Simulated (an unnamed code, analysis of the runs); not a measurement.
# Scatterers in a linear Bi chain, part 5 of 5

Which defect blocks the current most, and in which spin?

unnamed code; DFT PBEsol, plane waves, PAW; relaxation of a chain's period (the session's first sound run).

So far, transmission at the energy nearest the Fermi level, one spin: step 5 (transmission, 14 atoms, defect HH set into the chain) 0.752; step 8 (the open system, 16 atoms, defect CCCC set into the chain) 1.97.

### Step 9. Landauer integrals, 16 atoms

This step: Landauer integrals over the computed T(E), interpolated linearly between its energies (analysis of the runs above).

This step gave:

```yaml
conductance_at_300_k_interpolated_from_t_e: 1.971 G₀
thermopower_at_300_k: 0.05680 μV/K
lorenz_number_over_l0: 0.9944
```

T(E) held rigid; rough near sharp steps of T(E). Table of conductance at 300 K by shift of the leads' level:

```
shift of the leads' level (eV)  conductance at 300 K (G₀)
                         -1.60                     0.0241
                         -1.50                      0.151
                         -1.40                      0.229
                         -1.25                      0.278
                         -1.15                      0.330
                         -1.05                      0.416
                         -0.95                      0.531
                         -0.80                      0.745
                         -0.70                      0.913
                         -0.60                       1.11
                         -0.50                       1.35
                         -0.35                       1.69
                         -0.25                       1.85
                         -0.15                       1.94
                         -0.05                       1.97
                          0.10                       1.96
                          0.20                       1.91
                          0.30                       1.81
                          0.40                       1.66
                          0.55                       1.40
                          0.65                       1.24
                          0.75                       1.10
                          0.85                      0.994
                          1.00                      0.880
                          1.10                      0.825
                          1.20                      0.778
                          1.30                      0.733
                          1.45                      0.661
                          1.55                      0.604
                          1.65                      0.536
```

T(E) held rigid; rough near sharp steps of T(E). The thermopower at 300 K by shift of the leads' level:

```
shift of the leads' level (eV)  thermopower at 300 K (μV/K)
                         -1.60                         -225
                         -1.45                        -28.5
                         -1.30                        -8.55
                         -1.15                        -15.2
                         -1.00                        -18.1
                         -0.85                        -16.1
                         -0.65                        -14.6
                         -0.50                        -13.1
                         -0.35                        -8.52
                         -0.20                        -3.30
                         -0.05                       -0.478
                          0.10                         1.16
                          0.25                         3.84
                          0.40                         7.15
                          0.55                         9.02
                          0.70                         8.62
                          0.90                         6.24
                          1.05                         4.74
                          1.20                         4.25
                          1.35                         4.86
                          1.50                         6.54
                          1.65                         10.4
```

The two levels move by half the bias each and T(E) is held rigid. Table of current from the zero-bias T(E) by bias:

```
bias (V)  current from the zero-bias T(E) (μA)
   0.000                                     0
   0.100                                  15.3
   0.200                                  30.5
   0.300                                  45.6
   0.400                                  60.4
   0.500                                  75.0
   0.600                                  89.2
   0.700                                   103
   0.800                                   116
   0.900                                   128
   1.000                                   139
   1.100                                   150
   1.200                                   160
   1.300                                   169
   1.400                                   177
   1.500                                   185
   1.600                                   192
   1.700                                   199
   1.800                                   205
   1.900                                   211
   2.000                                   216
```

The thermopower is 0.0568 μV/K. The Lorenz ratio is 0.99, where the Wiedemann-Franz law gives 1. Moving the level by up to 0.1 eV either way gives -1.2 to 1.2 μV/K.

### Step 10. A repeat with changed settings: output.transmission.reduced_basis = false

This step: DFT PBEsol, plane waves, PAW; transmission of a junction in a chain; changed: output.transmission.reduced_basis = false (unnamed code).

System of this step: linear Bi chain, HH set into the chain. The cell holds 14 atoms: 12 Bi and 2 H. Its edges and angles: a = 7.500 Å, b = 7.500 Å, c = 35.334 Å, α = 90.0°, β = 90.0°, γ = 90.0°. Regions: held atoms, 7 atoms (7 Bi); free atoms, 7 atoms (5 Bi and 2 H). Vacuum lies along a and b. The structure's axis is c.

The atoms of the transmission run (HH set into the chain) are kept and the input is varied, to see whether the result depends on it. The ELF is not written this time.

The input, input.yaml:

```yaml
crystal:
  lattice:
    - [7.5, 0.0, 0.0]
    - [0.0, 7.5, 0.0]
    - [0.0, 0.0, 35.3340220105]
  atoms:
    - { symbol: Bi, position: [0.5, 0.5, 0.0] }
    - { symbol: Bi, position: [0.5, 0.5, 0.079799912] }
    - { symbol: Bi, position: [0.5, 0.5, 0.159599823] }
    - { symbol: Bi, position: [0.5, 0.5, 0.239399735] }
    - { symbol: Bi, position: [0.5, 0.5, 0.315951802] }
    - { symbol: Bi, position: [0.5, 0.5, 0.3946887957] }
    - { symbol: Bi, position: [0.5, 0.5, 0.4692401015] }
    - { symbol: Bi, position: [0.5, 0.5, 0.6079327515] }
    - { symbol: Bi, position: [0.5, 0.5, 0.6825759801] }
    - { symbol: Bi, position: [0.5, 0.5, 0.760600265] }
    - { symbol: Bi, position: [0.5, 0.5, 0.840400177] }
    - { symbol: Bi, position: [0.5, 0.5, 0.920200088] }
    - { symbol: H, position: [0.5, 0.5, 0.5272276468] }
    - { symbol: H, position: [0.5, 0.5, 0.5500808192] }
kpoints:
  mp_grid: { grid: [1, 1, 4] }
scf:
  occupations: { method: fermi_dirac, width: 0.05 }
hamiltonian:
  xc: pbesol
output:
  transmission:
    e_range: [-2, 2]
    de: 0.035
    kmesh: [1, 1]
    reduced_basis: false
    leads: [[11, 0]]
  dos: { projected: true, e_range: [-4, 3] }
  write_potential: true
  write_density: true
  volumetric_format: npy
```

The run is started by

```bash
$ dft run input.yaml --threads 4 --pin off --max-ram 8192MiB --backend cpu --events-out ev --progress --plain --runs-dir out
```

Numbers of over 12 decimals in the logs are rounded to 6 here.

The log of the run:

```text
[...]
Crystal: 14 atoms, lattice volume = 1987.539 Å³
Basis set: ecut = 420 eV, 38879 PW (Γ)
Bands: 110, of which v1, the nominal top of the filled ones, is band 91 counted from 1 (90 counted from 0)
Symmetry: 8 space group operations
[...]
k-points: 3 of 4 (time reversal used)
[...]
SCF iter   1: F=—  HF=-146917.528145 eV  |F-HF|=—  |Δ(HF+E_count)|=         —  Δρ=2.90e-3  dr2=1.07e0  ethr=1.77e-3  ⟨swp⟩=7.3  Hψ=1319  notcnv=0  defer=5
[...]
SCF iter  10: F=-146917.425250 eV  HF=-146917.425250 eV  |F-HF|=4.41e-8  |Δ(HF+E_count)|=   1.70e-8  Δρ=7.34e-7  dr2=5.33e-8  ethr=5.49e-11  ⟨swp⟩=14.0  Hψ=1171  notcnv=0
SCF 1 converged in 10 iterations: F = -146917.425250 eV  dr2 = 5.33e-8
[...]
transmission: 7 of 65 steps passed
transmission: 13 of 65 steps passed
[...]
transmission: 65 of 65 steps passed
[...]
SCF converged after 10 iterations
Free energy (F): -146917.425250 eV
[...]
Internal energy: -146917.289937 eV  (E = F + TS)
E sigma→0 (E₀):  -146917.357593 eV
Entropy (-TS):   -0.135313 eV (-9.665 meV/atom)
Fermi energy:    -1.501402 eV
[...]
--- Band table (eV) ---
  k-point 0: bands = [... 87 lower, -1.9859, -1.9859, -1.5932, -1.5932, -1.1242, -1.1242, -1.0960, -0.7285, ... 15 higher]
  k-point 1: bands = [... 87 lower, -2.0014, -2.0014, -1.5693, -1.5693, -1.4685, -1.1565, -1.1565, -0.6939, ... 15 higher]
  k-point 2: bands = [... 87 lower, -2.0164, -2.0164, -1.8534, -1.5442, -1.5442, -1.1885, -1.1885, -0.6591, ... 15 higher]
--- Transmission ---
  basis      : 497 plane waves across, 65 finite elements along
  points     : 1, standing for a mesh of 1 x 1
[...]
filled         : 22.1 meV under the level at which it is neutral
    channels       : 3.000000e0 a spin
[...]
junction   : crystal 0 to crystal 0, 0.70 to 33.21 Å
    transmission   : 7.518816e-1 a spin
    conductance    : 1.0358e14 S/m² at 300 K (1.0358e14 on every other energy)
[...]
resistance     : 7.2348e-3 Ω µm² beyond half of each lead's own
```

It took 7.1 min on 4 threads of Arm Neoverse V1, shared host; peak memory 3.4 GiB.

Numbers from this step:

```yaml
energy_at_zero_smearing: -146917.3576 eV
transmission_at_the_energy_nearest_the_fermi_level_one_spin: 0.7519
step_of_the_lead_s_hamiltonian: 59.8 meV
conductance_of_the_junction: 0.7520 G₀
```

The transmission, one spin by energy, zero at the Fermi level:

```
energy (eV)  transmission, one spin
     -2.000                   0.655
     -1.790                   0.665
     -1.615                   0.675
     -1.405                   0.702
     -1.195                   0.723
     -0.985                   0.725
     -0.810                   0.724
     -0.600                   0.724
     -0.390                   0.726
     -0.215                   0.734
     -0.005                   0.752
      0.170                   0.759
      0.205                   0.758
      0.415                   0.743
      0.590                   0.726
      0.800                   0.711
      1.010                   0.704
      1.185                   0.702
      1.395                   0.702
      1.605                   0.706
      1.815                   0.729
      1.885                   0.742
```

The open channels of the lead, one spin by energy, zero at the Fermi level:

energy (eV), open channels of the lead, one spin and a bar from the least value:
```
   -2.000       1.00 
   -1.790       1.00 
   -1.615       1.00 
   -1.405       3.00 ##############################
   -1.195       3.00 ##############################
   -0.985       3.00 ##############################
   -0.810       3.00 ##############################
   -0.600       3.00 ##############################
   -0.390       3.00 ##############################
   -0.215       3.00 ##############################
   -0.005       3.00 ##############################
    0.205       3.00 ##############################
    0.415       3.00 ##############################
    0.590       3.00 ##############################
    0.800       3.00 ##############################
    1.010       3.00 ##############################
    1.185       3.00 ##############################
    1.395       3.00 ##############################
    1.605       3.00 ##############################
    1.815       3.00 ##############################
```

It took 7.1 min against 64 s for the run it varies, and the conductance is 0.752 G₀ against 0.752 G₀.

The transmission at the energy nearest the Fermi level, one spin, channels at the energy nearest the Fermi level, one spin, step of the lead's Hamiltonian and conductance of the junction stay within 0.2 % plus 0.001 of the run it varies.

### Step 11. Summary of results

* conductance of the perfect wire: 3.00 G₀
* conductance, HH set into the chain: 0.752 G₀
* thermopower, HH set into the chain: -0.682 μV/K
* conductance, CCCC set into the chain: 1.97 G₀
* thermopower, CCCC set into the chain: 0.0568 μV/K

In words: The lowest conductance comes with HH set into the chain (0.752 G₀) and the highest with CCCC set into the chain (1.97 G₀). With HH set into the chain, 25 % of the conductance of that run's own lead (3.00 G₀) is left. With CCCC set into the chain, 66 % of the conductance of that run's own lead (3.00 G₀) is left. Transport is coherent and elastic here: the atoms are frozen, so scattering by vibrations plays no part. The free region is short: held atoms still bear up to 0.9 eV/Å after a relaxation, and in that cell it isn't centred on the defect. Spin-orbit coupling is left out, which matters for the bands of heavy atoms. In 3 runs the program finds the step of the lead's Hamiltonian too large, so longer leads may change the transmission. The lead's cell of one atom keeps the chain straight and evenly spaced; a zigzag or dimerised form may lie lower.

[Logs are printed without paths, hosts, clocks, repeated set-up lines and the standing remarks that a program may print on its own settings, such as how far it seeks lower states.]

[Hosts, paths, dates, database ids (printed as entryN), source tags and the programs' standing remarks are cut or masked in the printed files.]
